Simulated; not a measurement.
## Is Zr2Mo in the C11b ordering a stable metal?

Question: is the lattice of Zr2Mo in the C11b ordering stable, and if so, what are its coupling constant and resistivity?

Method: DFT PBE, scalar-relativistic, plane waves, PAW.

The structure was built from a prototype and need not be the compound's stable phase.

### Step 1. The structure

The structure is tetragonal, space group I4/mmm (No. 139). Conventional cell: a = 3.460 Å, b = 3.460 Å, c = 10.379 Å, α = 90.00°, β = 90.00°, γ = 90.00°. Mo has 8 Zr at 3.00 Å nearest. Nearest to Zr lie 4 Mo at 3.00 Å and 4 Zr at 3.00 Å. Farther neighbours are not listed.

Structure file:

```cif
data_structure
_symmetry_space_group_name_H-M 'I4/mmm'
_symmetry_Int_Tables_number 139
_cell_length_a 3.4597
_cell_length_b 3.4597
_cell_length_c 10.3791
_cell_angle_alpha 90.000
_cell_angle_beta 90.000
_cell_angle_gamma 90.000
_cell_volume 124.23
loop_
_atom_site_label
_atom_site_type_symbol
_atom_site_symmetry_multiplicity
_atom_site_Wyckoff_symbol
_atom_site_fract_x
_atom_site_fract_y
_atom_site_fract_z
_atom_site_occupancy
Mo1 Mo 2 a 0.00000 0.00000 0.00000 1
Zr1 Zr 4 e 0.00000 0.00000 0.33333 1
```

### Step 2. Rough relaxation

The start is far from rest, so a relaxation with loose thresholds does the first part.

Input file input.yaml:

```yaml
crystal:
  lattice:
    - [3.45972, 0.0, 0.0]
    - [0.0, 3.45972, 0.0]
    - [1.72986, 1.72986, 5.18957]
  atoms:
    - { symbol: Mo, position: [0.0, 0.0, 0.0] }
    - { symbol: Zr, position: [0.66666667, 0.66666667, 0.66666667] }
    - { symbol: Zr, position: [0.33333333, 0.33333333, 0.33333333] }
kpoints:
  mp_grid: { grid: [6, 6, 6] }
hamiltonian:
  xc: pbe
scf:
  occupations: { method: gaussian, width: 0.1 }
output:
  forces: true
  stress: true
  eigenvalues: true
relax:
  adjacent_minimum: "off"
  f_tol: 0.05
  max_steps: 80
  cell: { stress_tol: 0.5 }
```

The run is started by

```
$ dft run input.yaml --threads 4 --pin off --max-ram 8192MiB --backend cpu --events-out ev --progress --plain --runs-dir out
```

Numbers of over 12 decimals in the logs are rounded to 6 here.

The log of the run:

```text
The last accepted step is kept in <dir> (removed where the run ends without a failure and the disk answers)
Engine: dft, aarch64-unknown-linux-gnu
Pseudopotentials: kind: paw
Pseudopotential: Mo, paw, valence charge 14, recommended cutoff 420 eV (normal), Mo.paw
Pseudopotential: Zr, paw, valence charge 12, recommended cutoff 420 eV (normal), Zr.paw
Functional definition: PBE
  parameter kappa = 0.804
  parameter beta = 0.066725
  exchange = pbe_x(kappa = kappa, mu = beta*pi^2/3)
  correlation = pbe_c(beta = beta)
Crystal: 3 atoms, lattice volume = 62.117 Å³
Basis set: ecut = 420 eV, 1209 PW (Γ), exchange–correlation on 48×48×80 points (8 copies of the dense FFT grid, shifted against one another)
Bands: 23, of which v1, the nominal top of the filled ones, is band 19 counted from 1 (18 counted from 0)
Symmetry: 16 space group operations
Space group: I4/mmm (ITA 139), of the structure as read, at distance tolerance 4.0e-5 Å
k-points: 30 of 216
Non-local potential: Mo, projectors of the file, l = 0: 3, l = 1: 2, l = 2: 2, l = 3: 1
Non-local potential: Zr, projectors of the file, l = 0: 3, l = 1: 2, l = 2: 2, l = 3: 2
PAW form: soft (Blöchl's): semilocal exchange-correlation on the pseudo side does not see the compensation charge
PAW one-centre angular grid: Mo, 590 points (default); XC on 64 Gauss nodes
PAW one-centre angular grid: Zr, 590 points (default); XC on 64 Gauss nodes
Initial density: superposition of atomic densities (neutral atoms: chi_scale 0, normalization atom), corrected by the library's trained network
Initial wavefunctions: pseudopotential atomic-orbital guess
Functional: x = pbe(κ = 0.804, μ = 0.219515), c = pbe(β = 0.066725)
SCF iter   1: F=—  HF=-13323.221661 eV  |F-HF|=—  |Δ(HF+E_count)|=         —  Δρ=4.19e-3  dr2=9.44e-3  ethr=1.77e-3  ⟨swp⟩=3.4  Hψ=2444  notcnv=0
preconditioner: auto → Kerker (q_TF=auto, 2.514 Å⁻¹)  [metal: Δε(μ)=0.007 eV  Ē_g=2.982 eV  σ=0.100 eV  W_gap=0.04  n_scr=12 (ndim 8)  ℏωp=17.6 eV  f_vac=0.000  D(μ)=5.58/eV (n_scr^D=62)]
SCF iter   2: F=—  HF=-13323.222428 eV  |F-HF|=—  |Δ(HF+E_count)|=   7.67e-4  Δρ=2.38e-3  dr2=2.90e-3  ethr=2.49e-5  ⟨swp⟩=2.0  Hψ=1072  notcnv=0
SCF iter   3: F=—  HF=-13323.222149 eV  |F-HF|=—  |Δ(HF+E_count)|=   2.79e-4  Δρ=3.12e-4  dr2=6.22e-5  ethr=7.64e-6  ⟨swp⟩=2.2  Hψ=968  notcnv=0
SCF iter   4: F=—  HF=-13323.222140 eV  |F-HF|=—  |Δ(HF+E_count)|=   9.79e-6  Δρ=5.78e-5  dr2=1.06e-6  ethr=1.64e-7  ⟨swp⟩=2.3  Hψ=967  notcnv=0
SCF iter   5: F=—  HF=-13323.222140 eV  |F-HF|=—  |Δ(HF+E_count)|=   2.01e-7  Δρ=1.51e-5  dr2=2.28e-7  ethr=2.80e-9  ⟨swp⟩=2.0  Hψ=1218  notcnv=0
SCF iter   6: F=-13323.222140 eV  HF=-13323.222140 eV  |F-HF|=5.46e-10  |Δ(HF+E_count)|=   1.08e-8  Δρ=2.94e-6  dr2=4.62e-9  ethr=2.63e-10  ⟨swp⟩=3.6  Hψ=1993  notcnv=0
SCF 1 converged in 6 iterations: F = -13323.222140 eV  dr2 = 4.62e-9
  greatest PAW one-centre occupation: 0.998 electrons in one spin orbital (limit 2), on the Mo atom at site 0 (counted from 0), in its partial waves of l = 0
relax step   1: F+E_penalty+E_count = -13323.22213971 eV  Δ(F+E_penalty+E_count) = +0.000e0 eV  max|allowed force component| = 2.189e0 eV/Å  Δτ_max = 0.0000 Å  P = -5.625 GPa  Ω = 62.117 Å³  (6 SCF iters, dr2 threshold 1.00e-7 eV, accepted)
Crystal: 3 atoms, lattice volume = 59.568 Å³
Basis set: ecut = 420 eV, 1177 PW (Γ), exchange–correlation on 48×48×80 points (8 copies of the dense FFT grid, shifted against one another)
Initial density: handed on by an earlier stage of this run
Initial wavefunctions: those handed on with the density
SCF iter   1: F=—  HF=-13324.131484 eV  |F-HF|=—  |Δ(HF+E_count)|=         —  Δρ=4.44e-2  dr2=4.84e0  ethr=3.10e-3  ⟨swp⟩=6.5  Hψ=3299  notcnv=0
preconditioner: auto → Kerker (q_TF=auto, 2.531 Å⁻¹)  [metal: Δε(μ)=0.035 eV  Ē_g=3.399 eV  σ=0.100 eV  W_gap=0.20  n_scr=12 (ndim 8)  ℏωp=18.0 eV  f_vac=0.000  D(μ)=4.68/eV (n_scr^D=54)]
SCF iter   2: F=—  HF=-13323.714191 eV  |F-HF|=—  |Δ(HF+E_count)|=   4.17e-1  Δρ=1.55e-2  dr2=7.24e-1  ethr=3.10e-3  ⟨swp⟩=2.0  Hψ=1053  notcnv=0
SCF iter   3: F=—  HF=-13323.612313 eV  |F-HF|=—  |Δ(HF+E_count)|=   1.02e-1  Δρ=4.39e-3  dr2=3.36e-2  ethr=1.90e-3  ⟨swp⟩=2.1  Hψ=884  notcnv=0
SCF iter   4: F=—  HF=-13323.603897 eV  |F-HF|=—  |Δ(HF+E_count)|=   8.42e-3  Δρ=5.65e-4  dr2=3.39e-4  ethr=8.85e-5  ⟨swp⟩=2.0  Hψ=944  notcnv=0
SCF iter   5: F=—  HF=-13323.603852 eV  |F-HF|=—  |Δ(HF+E_count)|=   4.57e-5  Δρ=1.49e-4  dr2=1.80e-5  ethr=8.92e-7  ⟨swp⟩=2.2  Hψ=991  notcnv=0
SCF iter   6: F=—  HF=-13323.603845 eV  |F-HF|=—  |Δ(HF+E_count)|=   6.49e-6  Δρ=2.88e-5  dr2=5.03e-7  ethr=4.73e-8  ⟨swp⟩=2.2  Hψ=1068  notcnv=0
SCF iter   7: F=-13323.603845 eV  HF=-13323.603845 eV  |F-HF|=6.96e-9  |Δ(HF+E_count)|=   9.10e-8  Δρ=5.53e-6  dr2=1.87e-8  ethr=7.89e-10  ⟨swp⟩=5.2  Hψ=2922  notcnv=0
SCF 2 converged in 7 iterations: F = -13323.603845 eV  dr2 = 1.87e-8
relax step   2: F+E_penalty+E_count = -13323.60384517 eV  Δ(F+E_penalty+E_count) = -3.817e-1 eV  max|allowed force component| = 5.373e-1 eV/Å  Δτ_max = 0.1950 Å  P = +3.168 GPa  Ω = 59.568 Å³  energy of the carried Pulay correction = +4.001e-4 eV  (7 SCF iters, dr2 threshold 3.00e-7 eV, accepted)
Crystal: 3 atoms, lattice volume = 61.098 Å³
Basis set: ecut = 420 eV, 1193 PW (Γ), exchange–correlation on 48×48×80 points (8 copies of the dense FFT grid, shifted against one another)
iter 1 solved again at ethr=1.48e-4 eV; its pass at ethr=3.10e-3 eV (dr2=5.62e-2 eV) is discarded
SCF iter   1: F=—  HF=-13323.641562 eV  |F-HF|=—  |Δ(HF+E_count)|=         —  Δρ=4.77e-3  dr2=5.59e-2  ethr=1.48e-4  ⟨swp⟩=1.0  Hψ=4047  notcnv=0
preconditioner: auto → Kerker (q_TF=auto, 2.521 Å⁻¹)  [metal: Δε(μ)=0.030 eV  Ē_g=3.178 eV  σ=0.100 eV  W_gap=0.17  n_scr=12 (ndim 8)  ℏωp=17.8 eV  f_vac=0.000  D(μ)=6.34/eV (n_scr^D=78)]
SCF iter   2: F=—  HF=-13323.636640 eV  |F-HF|=—  |Δ(HF+E_count)|=   4.92e-3  Δρ=2.42e-3  dr2=1.38e-2  ethr=1.47e-4  ⟨swp⟩=1.0  Hψ=690  notcnv=0
SCF iter   3: F=—  HF=-13323.634469 eV  |F-HF|=—  |Δ(HF+E_count)|=   2.17e-3  Δρ=3.45e-4  dr2=2.18e-4  ethr=3.63e-5  ⟨swp⟩=2.1  Hψ=844  notcnv=0
SCF iter   4: F=—  HF=-13323.634428 eV  |F-HF|=—  |Δ(HF+E_count)|=   4.10e-5  Δρ=5.81e-5  dr2=1.79e-6  ethr=5.74e-7  ⟨swp⟩=2.0  Hψ=875  notcnv=0
iter 5 did not close the SCF: its close was put off for the readings that it lacked (scf_convergence_deferred on its scf_iter line)
SCF iter   5: F=-13323.634428 eV  HF=-13323.634428 eV  |F-HF|=7.24e-9  |Δ(HF+E_count)|=   2.46e-7  Δρ=9.60e-6  dr2=3.34e-8  ethr=4.71e-9  ⟨swp⟩=2.4  Hψ=1142  notcnv=0
SCF iter   6: F=-13323.634428 eV  HF=-13323.634428 eV  |F-HF|=1.24e-9  |Δ(HF+E_count)|=   9.29e-9  Δρ=1.74e-6  dr2=2.38e-9  ethr=8.78e-11  ⟨swp⟩=2.1  Hψ=2168  notcnv=0
SCF 3 converged in 6 iterations: F = -13323.634428 eV  dr2 = 2.38e-9
relax step   3: F+E_penalty+E_count = -13323.63442824 eV  Δ(F+E_penalty+E_count) = -3.058e-2 eV  max|allowed force component| = 1.279e-1 eV/Å  Δτ_max = 0.0264 Å  P = -0.977 GPa  Ω = 61.098 Å³  energy of the carried Pulay correction = +1.580e-4 eV  (6 SCF iters, dr2 threshold 3.00e-7 eV, accepted)
[...]
relax step   4: F+E_penalty+E_count = -13323.63631520 eV  Δ(F+E_penalty+E_count) = -1.887e-3 eV  max|allowed force component| = 8.088e-3 eV/Å  Δτ_max = 0.0066 Å  P = -0.089 GPa  Ω = 60.767 Å³  energy of the carried Pulay correction = +2.097e-4 eV  (6 SCF iters, dr2 threshold 3.00e-7 eV, accepted)
Initial wavefunctions: pseudopotential atomic-orbital guess (no wavefunctions were taken with the density)
iter 1 solved again at ethr=2.05e-8 eV; its pass at ethr=3.10e-3 eV (dr2=7.78e-6 eV) is discarded
SCF iter   1: F=—  HF=-13323.636109 eV  |F-HF|=—  |Δ(HF+E_count)|=         —  Δρ=3.86e-5  dr2=9.38e-8  ethr=2.05e-8  ⟨swp⟩=3.1  Hψ=4623  notcnv=0
preconditioner: auto → Kerker (q_TF=auto, 2.523 Å⁻¹)  [metal: Δε(μ)=0.016 eV  Ē_g=3.195 eV  σ=0.100 eV  W_gap=0.09  n_scr=12 (ndim 8)  ℏωp=17.8 eV  f_vac=0.000  D(μ)=6.46/eV (n_scr^D=78)]
SCF iter   2: F=—  HF=-13323.636109 eV  |F-HF|=—  |Δ(HF+E_count)|=   2.58e-7  Δρ=2.01e-5  dr2=2.50e-8  ethr=2.47e-10  ⟨swp⟩=2.4  Hψ=1164  notcnv=0
iter 3 did not close the SCF: its close was put off for the readings that it lacked (scf_convergence_deferred on its scf_iter line)
SCF iter   3: F=-13323.636109 eV  HF=-13323.636109 eV  |F-HF|=1.84e-10  |Δ(HF+E_count)|=   1.68e-7  Δρ=9.73e-7  dr2=4.26e-10  ethr=6.58e-11  ⟨swp⟩=2.0  Hψ=1204  notcnv=0
iter 4 did not close the SCF: its close was put off for the readings that it lacked (scf_convergence_deferred on its scf_iter line)
SCF iter   4: F=-13323.636109 eV  HF=-13323.636109 eV  |F-HF|=7.28e-12  |Δ(HF+E_count)|=  9.09e-11  Δρ=3.10e-7  dr2=3.53e-11  ethr=1.12e-12  ⟨swp⟩=2.0  Hψ=779  notcnv=0
iter 5 did not close the SCF: its close was put off for the readings that it lacked (scf_convergence_deferred on its scf_iter line)
SCF iter   5: F=-13323.636109 eV  HF=-13323.636109 eV  |F-HF|=3.64e-12  |Δ(HF+E_count)|=  7.28e-12  Δρ=3.37e-8  dr2=8.49e-13  ethr=1.00e-12  ⟨swp⟩=1.0  Hψ=690  notcnv=0
iter 6 did not close the SCF: its close was put off for the readings that it lacked (scf_convergence_deferred on its scf_iter line)
SCF iter   6: F=-13323.636109 eV  HF=-13323.636109 eV  |F-HF|=1.82e-12  |Δ(HF+E_count)|=  5.46e-12  Δρ=6.18e-9  dr2=2.89e-14  ethr=1.00e-12  ⟨swp⟩=1.0  Hψ=690  notcnv=0
SCF iter   7: F=-13323.636109 eV  HF=-13323.636109 eV  |F-HF|=3.64e-12  |Δ(HF+E_count)|=  1.82e-12  Δρ=1.02e-9  dr2=6.93e-16  ethr=1.00e-12  ⟨swp⟩=1.0  Hψ=1500  notcnv=0
SCF 5 converged in 7 iterations: F = -13323.636109 eV  dr2 = 6.93e-16
relax step   5: F+E_penalty+E_count = -13323.63610913 eV  Δ(F+E_penalty+E_count) = +2.061e-4 eV  max|allowed force component| = 8.132e-3 eV/Å  Δτ_max = 0.0000 Å  P = -0.089 GPa  Ω = 60.767 Å³  stress off target by 2.30e-1 GPa  SCF on the basis re-selected at this cell (its energy is not comparable with the rows above)  (7 SCF iters)
basis re-selected at this cell: Δ(F+E_penalty+E_count) = +2.061e-4 eV, ΔP = +0.001 GPa vs the last step (what re-selecting the basis moved, of the pressure what is left beyond the Pulay correction that the steps carried, after the strain that the cell walked since its last selection, with what the two solves' SCF thresholds leave and, on support functions, any second-order correction that the steps lacked; it is no m [...]
SCF converged after 7 iterations
Free energy (F): -13323.636109 eV
Harris-Foulkes:  -13323.636109 eV  (|F-HF|=3.64e-12)
Internal energy: -13323.603834 eV  (E = F + TS)
E sigma→0 (E₀):  -13323.619971 eV
Entropy (-TS):   -0.032275 eV (-10.758 meV/atom)
Fermi energy:    15.734543 eV
--- Per-component energies (eV) ---
  E_band       = -258.374935
  E_kinetic    = 1109.514782
  E_local      = -2199.902267  (includes V_loc(G=0)·N_el)
  E_nonlocal   = 305.378444
  E_hartree    = 721.847630
  E_xc         = -507.025990
  E_vxc        = -611.172826  (∫ρ·V_xc dr)
  E_paw        = -9110.101485  (= ΣΔE_a)
  E_vpaw       = -305.888416  (= ΣTr[D̂ρ^β])
  E_aug_tail   = 0.000088  (compensation charges beyond the density's cutoff)
  E_ewald      = -3643.315035
  E_smearing   = -0.032275  (= −TS)
  E_closure    = -0.000000  (closes the sum)
  Σ components = -13323.636109   (vs F -13323.636109, Δ=0.00e0)
--- Forces (eV/Å), atoms counted from 1 ---
  atom   1  Mo     0.00000000     0.00000000     0.00000000
  atom   2  Zr     0.00000000     0.00000000    -0.00813178
  atom   3  Zr     0.00000000     0.00000000     0.00813178
  max |Σ_I F_I| component: 3.94e-31 eV/Å
--- Stress (GPa, compression-positive) ---
       -0.230234       0.000000       0.000000
        0.000000      -0.230234       0.000000
        0.000000       0.000000       0.194834
  P = ⅓ Tr σ = -0.0885 GPa (-0.885 kbar)
--- Band table (eV; the first three rows and the last of 30) ---
  k-point 0: bands = [... 15 lower, 13.8199, 14.5251, 15.8341, 15.9989, 15.9989, 18.1792, 18.1792, 18.3411]
  k-point 1: bands = [... 15 lower, 13.6293, 14.8997, 15.8757, 15.9747, 15.9747, 17.4287, 17.4287, 18.6970]
  k-point 2: bands = [... 15 lower, 12.9276, 15.7372, 15.9281, 15.9281, 15.9670, 16.9189, 16.9189, 17.8670]
  k-point 29: bands = [... 15 lower, 14.4436, 14.6502, 14.7900, 15.0839, 16.5983, 17.4064, 18.0846, 18.1169]
--- Relaxed structure (4 steps of the walk, 4 accepted, 1 SCFs on fresh bases) ---
  F+E_penalty+E_count = -13323.63610913 eV   max|allowed force component| = 8.132e-3 eV/Å   (the final SCF, on the basis selected at the relaxed cell)
  cell:  # Å, volume = 60.7675 Å³
    - [3.415709, 0, 0.0]
    - [0, 3.415709, 0.0]
    - [1.707855, 1.707855, 5.208462]
  atoms:
    - { symbol: Mo, position: [0, 0, 0.0] }
    - { symbol: Zr, position: [0.649781, 0.649781, 0.700437] }
    - { symbol: Zr, position: [0.350219, 0.350219, 0.299563] }
```

The job ended after 3.3 s (4 threads of Arm Neoverse V2, shared host; peak memory 0.39 GiB).

Relaxation path:

```csv
step,energy less that of the first step (eV),largest force component (eV/Å),pressure (GPa),volume (Å³)
1,0.0000,2.1894,-5.62,62.12
2,-0.3817,0.5373,3.17,59.57
3,-0.4123,0.1279,-0.98,61.10
4,-0.4142,0.0081,-0.09,60.77
5*,-0.4140,0.0081,-0.09,60.77
```

Relaxation steps marked * repeat the geometry before them on a plane-wave basis chosen anew for their cell, so energy and pressure can jump there.

The run keeps the 16 symmetry operations that it works with, so distortions that break them were not tested.

| conventional cell, symmetrised | before | after | change |
| --- | --- | --- | --- |
| a (Å) | 3.460 | 3.416 | -1.3 % |
| b (Å) | 3.460 | 3.416 | -1.3 % |
| c (Å) | 10.379 | 10.417 | +0.4 % |
| volume (Å³/atom) | 20.71 | 20.26 | -2.2 % |

The atoms that moved most (Å, as changes of fractional coordinates times the final cell):

| atom | dx | dy | dz | length |
| --- | --- | --- | --- | --- |
| Zr2 | 0.000 | 0.000 | 0.176 | 0.176 |
| Zr3 | 0.000 | 0.000 | -0.176 | 0.176 |

The relaxed structure:

```cif
data_structure
_symmetry_space_group_name_H-M 'P 1'
_symmetry_Int_Tables_number 1
_cell_length_a 3.4157
_cell_length_b 3.4157
_cell_length_c 5.7412
_cell_angle_alpha 72.694
_cell_angle_beta 72.694
_cell_angle_gamma 90.000
_cell_volume 60.77
loop_
_atom_site_label
_atom_site_type_symbol
_atom_site_fract_x
_atom_site_fract_y
_atom_site_fract_z
_atom_site_occupancy
Mo1 Mo 0.00000 0.00000 0.00000 1
Zr2 Zr 0.64978 0.64978 0.70044 1
Zr3 Zr 0.35022 0.35022 0.29956 1
```

Numbers from this step:

```
pressure          : -0.08854 GPa
volume per atom   : 20.26 Å³
metallic on mesh  : yes
gap on the k-mesh : 0 eV
```

The largest force is now 0.0081 eV/Å and the largest stress component 0.23 GPa.

(Part 1 of 3 ends here.)

[Logs are printed without paths, hosts, clocks, repeated set-up lines and the standing remarks that a program may print on its own settings, such as how far it seeks lower states.]

[Hosts, paths, dates, database ids (printed as entryN), source tags and the programs' standing remarks are cut or masked in the printed files.]
